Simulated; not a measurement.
## AlCu in the L11 ordering: electron–phonon coupling and resistivity

Question: is the lattice of AlCu in the L11 ordering stable, and if so, what are its coupling constant and resistivity?

Main program and level: unnamed code; DFT PBE, scalar-relativistic, plane waves, PAW, in the first sound run; inputs show where later runs differ.

The structure was built from a prototype and need not be the compound's stable phase.

**1. Starting point**

Symmetry: R-3m, No. 166, trigonal system. Conventional cell: a = 2.717 Å, b = 2.717 Å, c = 13.311 Å, α = 90.00°, β = 90.00°, γ = 120.00°. Nearest to Al lie 6 Cu at 2.72 Å and 6 Al at 2.72 Å. Cu has 6 Al at 2.72 Å and 6 Cu at 2.72 Å nearest. Farther neighbours are not listed.

**2. Relaxing cell and atoms**

Lattice constant and positions set the bands and the force constants, so the cell is relaxed first.

The input, input.yaml:

```yaml
crystal:
  lattice:
    - [3.8426, 1.9213, 1.9213]
    - [1.9213, 3.8426, 1.9213]
    - [1.9213, 1.9213, 3.8426]
  atoms:
    - { symbol: Al, position: [0.0, 0.0, 0.0] }
    - { symbol: Cu, position: [0.5, 0.5, 0.5] }
kpoints:
  mp_grid: { grid: [12, 12, 12] }
hamiltonian:
  xc: pbe
scf:
  occupations: { method: gaussian, width: 0.1 }
output:
  forces: true
  stress: true
  eigenvalues: true
  write_density: true
  write_potential: true
  elf: true
  volumetric_format: npy
relax:
  adjacent_minimum: "off"
  f_tol: 0.005
  max_steps: 80
  cell: { stress_tol: 0.05 }
```

The run is started by

```bash
dft run input.yaml --threads 4 --pin off --max-ram 8192MiB --backend cpu --events-out ev --progress --plain --runs-dir out
```

Numbers of over 12 decimals in the logs are rounded to 6 here.

What it wrote:

```text
basis.fft_grid_basis auto: the FFT boxes are laid along the combinations [[1, -1, 0], [0, 1, 0], [0, -1, 1]] of the cell's own vectors, 2.717, 4.706 and 2.717 Å long. The dense box has 20×32×20 points. Along the cell's own vectors, as sized, it would have 32×32×32, 2.56 times as many. Of the 12 symmetry operations that the crystal satisfies within crystal.symmetry.tolerance (time reversal apart; of a slab, those that [...]
Engine: dft, aarch64-unknown-linux-gnu
Pseudopotentials: kind: paw
Pseudopotential: Al, paw, valence charge 3, recommended cutoff 420 eV (normal), Al.paw
Pseudopotential: Cu, paw, valence charge 19, recommended cutoff 420 eV (normal), Cu.paw
Functional definition: PBE
  parameter kappa = 0.804
  parameter beta = 0.066725
  exchange = pbe_x(kappa = kappa, mu = beta*pi^2/3)
  correlation = pbe_c(beta = beta)
Crystal: 2 atoms, lattice volume = 28.369 Å³
Basis set: ecut = 420 eV, 555 PW (Γ), FFT grids on a1−a2, a2, −a2+a3, exchange–correlation on 40×64×40 points (8 copies of the dense FFT grid, shifted against one another)
Bands: 15, of which v1, the nominal top of the filled ones, is band 11 counted from 1 (10 counted from 0)
Symmetry: 12 space group operations
Space group: R-3m (ITA 166), of the structure as read, at distance tolerance 3.0e-5 Å
k-points: 189 of 1728
Non-local potential: Al, projectors of the file, l = 0: 2, l = 1: 2, l = 2: 1
Non-local potential: Cu, projectors of the file, l = 0: 3, l = 1: 2, l = 2: 3, l = 3: 1
PAW form: soft (Blöchl's): semilocal exchange-correlation on the pseudo side does not see the compensation charge
PAW one-centre angular grid: Al, 110 points (default); XC on 64 Gauss nodes
PAW one-centre angular grid: Cu, 590 points (default); XC on 64 Gauss nodes
Initial density: superposition of atomic densities (neutral atoms: chi_scale 0, normalization atom), corrected by the library's trained network
Initial wavefunctions: pseudopotential atomic-orbital guess
Functional: x = pbe(κ = 0.804, μ = 0.219515), c = pbe(β = 0.066725)
SCF iter   1: F=—  HF=-7162.826853 eV  |F-HF|=—  |Δ(HF+E_count)|=         —  Δρ=1.65e-3  dr2=6.02e-4  ethr=1.77e-3  ⟨swp⟩=4.4  Hψ=12992  notcnv=0
preconditioner: auto → none  [metal: Δε(μ)=0.008 eV  Ē_g=9.263 eV  σ=0.100 eV  W_gap=0.05  n_scr=2 (ndim 8)  ℏωp=26.1 eV  f_vac=0.000  D(μ)=0.71/eV (n_scr^D=2)  sad-step TF]
SCF iter   2: F=—  HF=-7162.826786 eV  |F-HF|=—  |Δ(HF+E_count)|=   6.70e-5  Δρ=8.19e-4  dr2=2.54e-4  ethr=2.74e-6  ⟨swp⟩=2.0  Hψ=5636  notcnv=0
SCF iter   3: F=—  HF=-7162.826735 eV  |F-HF|=—  |Δ(HF+E_count)|=   5.07e-5  Δρ=2.04e-4  dr2=8.48e-6  ethr=1.15e-6  ⟨swp⟩=1.8  Hψ=3401  notcnv=0
SCF iter   4: F=—  HF=-7162.826762 eV  |F-HF|=—  |Δ(HF+E_count)|=   2.68e-5  Δρ=9.14e-5  dr2=1.40e-6  ethr=3.85e-8  ⟨swp⟩=2.0  Hψ=4009  notcnv=0
SCF iter   5: F=—  HF=-7162.826762 eV  |F-HF|=—  |Δ(HF+E_count)|=   3.73e-8  Δρ=3.68e-5  dr2=2.09e-7  ethr=6.36e-9  ⟨swp⟩=2.3  Hψ=4447  notcnv=0
SCF iter   6: F=-7162.826762 eV  HF=-7162.826762 eV  |F-HF|=2.74e-9  |Δ(HF+E_count)|=   1.10e-8  Δρ=7.35e-6  dr2=7.08e-9  ethr=4.55e-10  ⟨swp⟩=7.2  Hψ=15247  notcnv=0
SCF 1 converged in 6 iterations: F = -7162.826762 eV  dr2 = 7.08e-9
  greatest PAW one-centre occupation: 1.000 electrons in one spin orbital (limit 2), on the Cu atom at site 1 (counted from 0), in its partial waves of l = 0
relax step   1: F+E_penalty+E_count = -7162.82676198 eV  Δ(F+E_penalty+E_count) = +0.000e0 eV  max|allowed force component| = 5.385e-28 eV/Å  Δτ_max = 0.0000 Å  P = -3.059 GPa  Ω = 28.369 Å³  (6 SCF iters, dr2 threshold 1.00e-7 eV, accepted)
Crystal: 2 atoms, lattice volume = 27.676 Å³
Basis set: ecut = 420 eV, 537 PW (Γ), FFT grids on a1−a2, a2, −a2+a3, exchange–correlation on 40×64×40 points (8 copies of the dense FFT grid, shifted against one another)
Initial density: handed on by an earlier stage of this run
Initial wavefunctions: those handed on with the density
iter 1 solved again at ethr=1.77e-4 eV; its pass at ethr=3.10e-3 eV (dr2=3.89e-2 eV) is discarded
SCF iter   1: F=—  HF=-7162.898949 eV  |F-HF|=—  |Δ(HF+E_count)|=         —  Δρ=1.37e-2  dr2=3.90e-2  ethr=1.77e-4  ⟨swp⟩=1.5  Hψ=17948  notcnv=0
preconditioner: auto → none  [metal: Δε(μ)=0.005 eV  Ē_g=9.371 eV  σ=0.100 eV  W_gap=0.03  n_scr=2 (ndim 8)  ℏωp=26.4 eV  f_vac=0.000  D(μ)=0.66/eV (n_scr^D=2)]
SCF iter   2: F=—  HF=-7162.893210 eV  |F-HF|=—  |Δ(HF+E_count)|=   5.74e-3  Δρ=1.92e-3  dr2=1.21e-3  ethr=1.77e-4  ⟨swp⟩=2.2  Hψ=4212  notcnv=0
SCF iter   3: F=—  HF=-7162.892690 eV  |F-HF|=—  |Δ(HF+E_count)|=   5.20e-4  Δρ=1.55e-3  dr2=4.87e-4  ethr=5.50e-6  ⟨swp⟩=2.2  Hψ=4374  notcnv=0
SCF iter   4: F=—  HF=-7162.892613 eV  |F-HF|=—  |Δ(HF+E_count)|=   7.67e-5  Δρ=1.75e-4  dr2=3.70e-6  ethr=2.21e-6  ⟨swp⟩=2.0  Hψ=3764  notcnv=0
SCF iter   5: F=—  HF=-7162.892603 eV  |F-HF|=—  |Δ(HF+E_count)|=   1.06e-5  Δρ=4.93e-5  dr2=2.69e-7  ethr=1.68e-8  ⟨swp⟩=2.2  Hψ=4159  notcnv=0
SCF iter   6: F=-7162.892603 eV  HF=-7162.892603 eV  |F-HF|=1.42e-8  |Δ(HF+E_count)|=   1.22e-7  Δρ=7.63e-6  dr2=8.66e-9  ethr=9.09e-10  ⟨swp⟩=8.9  Hψ=20256  notcnv=0
SCF 2 converged in 6 iterations: F = -7162.892603 eV  dr2 = 8.66e-9
relax step   2: F+E_penalty+E_count = -7162.89260279 eV  Δ(F+E_penalty+E_count) = -6.584e-2 eV  max|allowed force component| = 1.353e-28 eV/Å  Δτ_max = 0.0000 Å  P = -0.846 GPa  Ω = 27.676 Å³  energy of the carried Pulay correction = +3.051e-4 eV  (6 SCF iters, dr2 threshold 2.00e-7 eV, accepted)
Crystal: 2 atoms, lattice volume = 27.427 Å³
Basis set: ecut = 420 eV, 541 PW (Γ), FFT grids on a1−a2, a2, −a2+a3, exchange–correlation on 40×64×40 points (8 copies of the dense FFT grid, shifted against one another)
iter 1 solved again at ethr=4.33e-5 eV; its pass at ethr=3.10e-3 eV (dr2=9.53e-3 eV) is discarded
SCF iter   1: F=—  HF=-7162.909892 eV  |F-HF|=—  |Δ(HF+E_count)|=         —  Δρ=7.74e-3  dr2=9.59e-3  ethr=4.33e-5  ⟨swp⟩=1.9  Hψ=20898  notcnv=0
preconditioner: auto → none  [metal: Δε(μ)=0.056 eV  Ē_g=9.534 eV  σ=0.100 eV  W_gap=0.31  n_scr=2 (ndim 8)  ℏωp=26.5 eV  f_vac=0.000  D(μ)=0.46/eV (n_scr^D=2)]
SCF iter   2: F=—  HF=-7162.908315 eV  |F-HF|=—  |Δ(HF+E_count)|=   1.58e-3  Δρ=1.59e-3  dr2=3.68e-4  ethr=4.33e-5  ⟨swp⟩=2.2  Hψ=4226  notcnv=0
SCF iter   3: F=—  HF=-7162.908154 eV  |F-HF|=—  |Δ(HF+E_count)|=   1.61e-4  Δρ=9.82e-4  dr2=1.57e-4  ethr=1.67e-6  ⟨swp⟩=2.1  Hψ=4710  notcnv=0
SCF iter   4: F=—  HF=-7162.908142 eV  |F-HF|=—  |Δ(HF+E_count)|=   1.18e-5  Δρ=6.00e-5  dr2=4.91e-7  ethr=7.13e-7  ⟨swp⟩=1.4  Hψ=3273  notcnv=0
SCF iter   5: F=—  HF=-7162.908143 eV  |F-HF|=—  |Δ(HF+E_count)|=   9.15e-7  Δρ=4.57e-5  dr2=2.73e-7  ethr=2.23e-9  ⟨swp⟩=2.7  Hψ=6122  notcnv=0
SCF iter   6: F=-7162.908143 eV  HF=-7162.908143 eV  |F-HF|=1.41e-8  |Δ(HF+E_count)|=   8.11e-8  Δρ=9.51e-6  dr2=1.11e-8  ethr=9.09e-10  ⟨swp⟩=10.0  Hψ=22064  notcnv=0
SCF 3 converged in 6 iterations: F = -7162.908143 eV  dr2 = 1.11e-8
relax step   3: F+E_penalty+E_count = -7162.90814320 eV  Δ(F+E_penalty+E_count) = -1.554e-2 eV  max|allowed force component| = 4.038e-28 eV/Å  Δτ_max = 0.0000 Å  P = +1.133 GPa  Ω = 27.427 Å³  energy of the carried Pulay correction = +3.930e-4 eV  (6 SCF iters, dr2 threshold 2.00e-7 eV, accepted)
[...]
relax step   4: F+E_penalty+E_count = -7162.91403849 eV  Δ(F+E_penalty+E_count) = -5.895e-3 eV  max|allowed force component| = 1.262e-28 eV/Å  Δτ_max = 0.0000 Å  P = -0.370 GPa  Ω = 27.689 Å³  energy of the carried Pulay correction = +2.783e-4 eV  (6 SCF iters, dr2 threshold 2.00e-7 eV, accepted)
[...]
relax step   5: F+E_penalty+E_count = -7162.91426991 eV  Δ(F+E_penalty+E_count) = -2.314e-4 eV  max|allowed force component| = 1.157e-28 eV/Å  Δτ_max = 0.0000 Å  P = +0.010 GPa  Ω = 27.603 Å³  energy of the carried Pulay correction = +3.179e-4 eV  (6 SCF iters, dr2 threshold 2.00e-7 eV, accepted)
Basis set: ecut = 420 eV, 541 PW (Γ), FFT grids on a1−a2, a2, −a2+a3, exchange–correlation on 40×60×40 points (8 copies of the dense FFT grid, shifted against one another)
Initial wavefunctions: pseudopotential atomic-orbital guess (no wavefunctions were taken with the density)
iter 1 solved again at ethr=1.23e-8 eV; its pass at ethr=3.10e-3 eV (dr2=2.71e-6 eV) is discarded
SCF iter   1: F=—  HF=-7162.913800 eV  |F-HF|=—  |Δ(HF+E_count)|=         —  Δρ=5.70e-4  dr2=2.59e-6  ethr=1.23e-8  ⟨swp⟩=3.0  Hψ=20924  notcnv=0
preconditioner: auto → none  [metal: Δε(μ)=0.066 eV  Ē_g=9.508 eV  σ=0.100 eV  W_gap=0.36  n_scr=2 (ndim 8)  ℏωp=26.4 eV  f_vac=0.000  D(μ)=0.52/eV (n_scr^D=2)]
SCF iter   2: F=—  HF=-7162.914034 eV  |F-HF|=—  |Δ(HF+E_count)|=   2.34e-4  Δρ=2.93e-4  dr2=1.28e-6  ethr=1.18e-8  ⟨swp⟩=2.0  Hψ=3986  notcnv=0
SCF iter   3: F=—  HF=-7162.914101 eV  |F-HF|=—  |Δ(HF+E_count)|=   6.67e-5  Δρ=6.68e-5  dr2=4.75e-7  ethr=5.82e-9  ⟨swp⟩=2.0  Hψ=3988  notcnv=0
SCF iter   4: F=—  HF=-7162.914102 eV  |F-HF|=—  |Δ(HF+E_count)|=   9.35e-7  Δρ=1.16e-5  dr2=2.88e-9  ethr=2.16e-9  ⟨swp⟩=2.0  Hψ=4037  notcnv=0
SCF iter   5: F=—  HF=-7162.914102 eV  |F-HF|=—  |Δ(HF+E_count)|=   1.05e-7  Δρ=6.92e-7  dr2=8.90e-11  ethr=1.31e-11  ⟨swp⟩=2.3  Hψ=4361  notcnv=0
SCF iter   6: F=-7162.914102 eV  HF=-7162.914102 eV  |F-HF|=2.73e-12  |Δ(HF+E_count)|=  1.18e-11  Δρ=8.57e-8  dr2=1.15e-12  ethr=1.00e-12  ⟨swp⟩=5.1  Hψ=11309  notcnv=0
SCF 6 converged in 6 iterations: F = -7162.914102 eV  dr2 = 1.15e-12
relax step   6: F+E_penalty+E_count = -7162.91410179 eV  Δ(F+E_penalty+E_count) = +1.681e-4 eV  max|allowed force component| = 1.168e-28 eV/Å  Δτ_max = 0.0000 Å  P = +0.024 GPa  Ω = 27.603 Å³  stress off target by 4.11e-2 GPa  SCF on the basis re-selected at this cell (its energy is not comparable with the rows above)  (6 SCF iters)
basis re-selected at this cell: Δ(F+E_penalty+E_count) = +1.681e-4 eV, ΔP = +0.014 GPa vs the last step (what re-selecting the basis moved, of the pressure what is left beyond the Pulay correction that the steps carried, after the strain that the cell walked since its last selection, with what the two solves' SCF thresholds leave and, on support functions, any second-order correction that the steps lacked; it is no measure of the basis error at this ecutwfc). The dense FFT grid was sized anew with the basis: this SCF ran on 20×30×20 points, the steps before it on 20×32×20, so part of this shift can come from that change (see relax.cell in the input reference). [rest of the remark cut]
SCF converged after 6 iterations
Free energy (F): -7162.914102 eV
Harris-Foulkes:  -7162.914102 eV  (|F-HF|=2.73e-12)
Internal energy: -7162.911507 eV  (E = F + TS)
E sigma→0 (E₀):  -7162.912804 eV
Entropy (-TS):   -0.002595 eV (-1.297 meV/atom)
Fermi energy:    12.059887 eV
--- Per-component energies (eV) ---
  E_band       = -437.512022
  E_kinetic    = 323.242782
  E_local      = -5502.565582  (includes V_loc(G=0)·N_el)
  E_nonlocal   = 398.745411
  E_hartree    = 2471.063771
  E_xc         = -129.688344
  E_vxc        = -145.048997  (∫ρ·V_xc dr)
  E_paw        = -2129.423956  (= ΣΔE_a)
  E_vpaw       = -454.013545  (= ΣTr[D̂ρ^β])
  E_aug_tail   = 0.000278  (compensation charges beyond the density's cutoff)
  E_ewald      = -2594.285867
  E_smearing   = -0.002595  (= −TS)
  E_closure    = 0.000000  (closes the sum)
  Σ components = -7162.914102   (vs F -7162.914102, Δ=0.00e0)
--- Forces (eV/Å), atoms counted from 1 ---
  atom   1  Al     0.00000000     0.00000000     0.00000000
  atom   2  Cu    -0.00000000     0.00000000     0.00000000
  max |Σ_I F_I| component: 2.38e-28 eV/Å
--- Stress (GPa, compression-positive) ---
        0.024466      -0.016616      -0.016616
       -0.016616       0.024466      -0.016616
       -0.016616      -0.016616       0.024466
  P = ⅓ Tr σ = 0.0245 GPa (0.245 kbar)
--- Band table (eV; the first three rows and the last of 189) ---
  k-point 0: bands = [... 7 lower, 8.7142, 9.0564, 9.0564, 9.5179, 12.6719, 25.4802, 25.4802, 25.4853]
  k-point 1: bands = [... 7 lower, 8.7568, 8.7673, 9.0424, 9.9565, 12.8348, 22.7066, 24.0081, 25.5365]
  k-point 2: bands = [... 7 lower, 8.6006, 8.9095, 9.0104, 10.5980, 13.3569, 19.5462, 22.8365, 23.8956]
  k-point 188: bands = [... 7 lower, 8.7122, 8.7122, 9.0810, 9.0810, 20.0012, 22.7279, 24.4948, 24.4948]
--- Relaxed structure (5 steps of the walk, 5 accepted, 1 SCFs on fresh bases) ---
  F+E_penalty+E_count = -7162.91410179 eV   max|allowed force component| = 1.168e-28 eV/Å   (the final SCF, on the basis selected at the relaxed cell)
  cell:  # Å, volume = 27.6035 Å³
    - [3.686442, 1.717720, 1.717720]
    - [1.717720, 3.686442, 1.717720]
    - [1.717720, 1.717720, 3.686442]
  atoms:
    - { symbol: Al, position: [0, 0, 0] }
    - { symbol: Cu, position: [0.500000, 0.500000, 0.500000] }
```

Elapsed: 7.7 s, on 4 threads of Arm Neoverse V2, shared host; peak memory 0.39 GiB; 28 s of CPU time.

The steps of the relaxation:

```csv
step,energy less that of the first step (eV),largest force component (eV/Å),pressure (GPa),volume (Å³)
1,0.0000,0.0000,-3.06,28.37
2,-0.0658,0.0000,-0.85,27.68
3,-0.0814,0.0000,1.13,27.43
4,-0.0873,0.0000,-0.37,27.69
5,-0.0875,0.0000,0.01,27.60
6*,-0.0873,0.0000,0.02,27.60
```

Relaxation steps marked * repeat the geometry before them on a plane-wave basis chosen anew for their cell, so energy and pressure can jump there.

The run keeps the 12 symmetry operations that it works with, so distortions that break them were not tested.

```csv
"conventional cell, symmetrised",before,after,change
a (Å),2.717,2.784,+2.5 %
b (Å),2.717,2.784,+2.5 %
c (Å),13.311,12.335,-7.3 %
volume (Å³/atom),14.18,13.80,-2.7 %
```

Final coordinates:

```
Al Cu
1.0
     3.68644    1.71772    1.71772
     1.71772    3.68644    1.71772
     1.71772    1.71772    3.68644
Al Cu
1 1
Direct
  0.00000 0.00000 0.00000
  0.50000 0.50000 0.50000
```

This step gave:

| Property | Result |
| --- | --- |
| pressure | 0.02447 GPa |
| volume per atom | 13.80 Å³ |
| metallic on mesh | yes |
| gap on the k-mesh | 0 eV |

ELF in the ac plane of the conventional cell at fractional y = 0.000, with atoms of Al and Cu within 0.2 Å of it. It is the smooth field of the valence electrons, not physical close to the nuclei.

Ten even steps from '0' (0.08) to '9' (0.74), each cell a mean:
```
00035777775200
55666554556665
65543211223455
33211111111223
22211111111122
22233333333322
34456677766543
66666655667766
77777655567777
44455655555544
22222233322222
98521122111358
76321122211246
22223344433222
55666665666665
77777654567777
55666666666655
33345666665433
22222222222222
22111111111122
43321111111233
66654322234566
33466665666543
00025777764100
```
Columns run along a (2.8 Å), rows up along c (12.3 Å), edges of the conventional cell, whose origin can differ from the input's. Atoms in or near the plane, at fractional coordinates: Al at (0.00, 0.00), Cu at (0.00, 0.50).

Valence density in the ac plane of the conventional cell at fractional y = 0.000, with atoms of Al and Cu within 0.2 Å of it. It is the smooth field of the valence electrons, not physical close to the nuclei.

Ten steps, logarithmic in the rise over the least value, from '0' (0 e/Å³) to '9' (46 e/Å³), each cell a mean:
```
00000000000000
00000000000000
00000000000000
00001112110000
00000111110000
00000000000000
00000000000000
00000000000000
00000000000000
00000000000000
44311000001234
99742100012579
88631000012468
22110000000112
00000000000000
00000000000000
00000000000000
00000000000000
00000011000000
00001112110000
00000111110000
00000000000000
00000000000000
00000000000000
```
Columns run along a (2.8 Å), rows up along c (12.3 Å), edges of the conventional cell, whose origin can differ from the input's. Atoms in or near the plane, at fractional coordinates: Al at (0.00, 0.00), Cu at (0.00, 0.50).

Electrostatic potential energy in the ac plane of the conventional cell at fractional y = 0.000, with atoms of Al and Cu within 0.2 Å of it. With pseudopotentials it is smooth inside the atoms' cores, unlike the true potential.

Ten even steps from '0' (-32 eV) to '9' (14 eV), each cell a mean:
```
77656899886567
66788999998776
99999988899999
99998766678999
99998876789999
99999998999999
99998888889999
99987766678899
99988766778899
99999988899999
33578999998643
00026899985100
00037899986200
56789999999876
99998888889999
99987766678899
99988766778899
99999888899999
99999988899999
99998766678999
99998876788999
88999999999998
66678999988666
87656789876567
```
Columns run along a (2.8 Å; values clipped at the 3rd and 97th percentile), rows up along c (12.3 Å), edges of the conventional cell, whose origin can differ from the input's. Atoms in or near the plane, at fractional coordinates: Al at (0.00, 0.00), Cu at (0.00, 0.50).

The largest force is now zero by symmetry and the largest stress component 0.024 GPa.

**3. Relaxing tightly for phonons**

No force is left; the cell is relaxed once more with another smearing and tight thresholds.

The input, input.yaml:

```yaml
crystal:
  lattice:
    - [3.6864419633, 1.7177202726, 1.7177202726]
    - [1.7177202726, 3.6864419633, 1.7177202726]
    - [1.7177202726, 1.7177202726, 3.6864419633]
  atoms:
    - { symbol: Al, position: [0.0, 0.0, 0.0] }
    - { symbol: Cu, position: [0.5, 0.5, 0.5] }
kpoints:
  mp_grid: { grid: [12, 12, 12] }
hamiltonian:
  xc: pbe
scf:
  occupations: { method: methfessel_paxton, width: 0.2 }
output:
  forces: true
  stress: true
  eigenvalues: true
relax:
  adjacent_minimum: "off"
  f_tol: 0.001
  max_steps: 60
  cell: { stress_tol: 0.01 }
```

What it wrote:

```text
[the first part of the log is left out]
  E_hartree    = 2471.063988
  E_xc         = -129.687908
  E_vxc        = -145.048510  (∫ρ·V_xc dr)
  E_paw        = -2129.426593  (= ΣΔE_a)
  E_vpaw       = -454.018564  (= ΣTr[D̂ρ^β])
  E_aug_tail   = 0.000278  (compensation charges beyond the density's cutoff)
  E_ewald      = -2594.285867
  E_smearing   = 0.001281  (= −TS)
  E_closure    = 0.000000  (closes the sum)
  Σ components = -7162.912120   (vs F -7162.912120, Δ=0.00e0)
[...]
--- Stress (GPa, compression-positive) ---
        0.008354      -0.000766      -0.000766
       -0.000766       0.008354      -0.000766
       -0.000766      -0.000766       0.008354
  P = ⅓ Tr σ = 0.0084 GPa (0.084 kbar)
--- Band table (eV; the first three rows and the last of 189) ---
[...]
--- Relaxed structure (1 steps of the walk, 1 accepted, 1 SCFs on fresh bases) ---
[...]
cell:  # Å, volume = 27.6035 Å³
    - [3.6864419633, 1.7177202726, 1.7177202726]
    - [1.7177202726, 3.6864419633, 1.7177202726]
    - [1.7177202726, 1.7177202726, 3.6864419633]
  atoms:
    - { symbol: Al, position: [0.0, 0.0, 0.0] }
    - { symbol: Cu, position: [0.500000, 0.500000, 0.500000] }
```

The job ended after 2.4 s (4 threads; peak memory 0.38 GiB).

Little changed from the start: no atom moved by 0.005 Å and no cell edge by 0.1 %.

This step gave:

| Item | Value |
| --- | --- |
| pressure | 0.008354 GPa |

The largest force is now zero by symmetry and the largest stress component 0.0084 GPa, small enough for phonons.

(Continued in part 2 of 4.)

[Logs are printed without paths, hosts, clocks, repeated set-up lines and the standing remarks that a program may print on its own settings, such as how far it seeks lower states.]

[Hosts, paths, dates, database ids (printed as entryN), source tags and the programs' standing remarks are cut or masked in the printed files.]
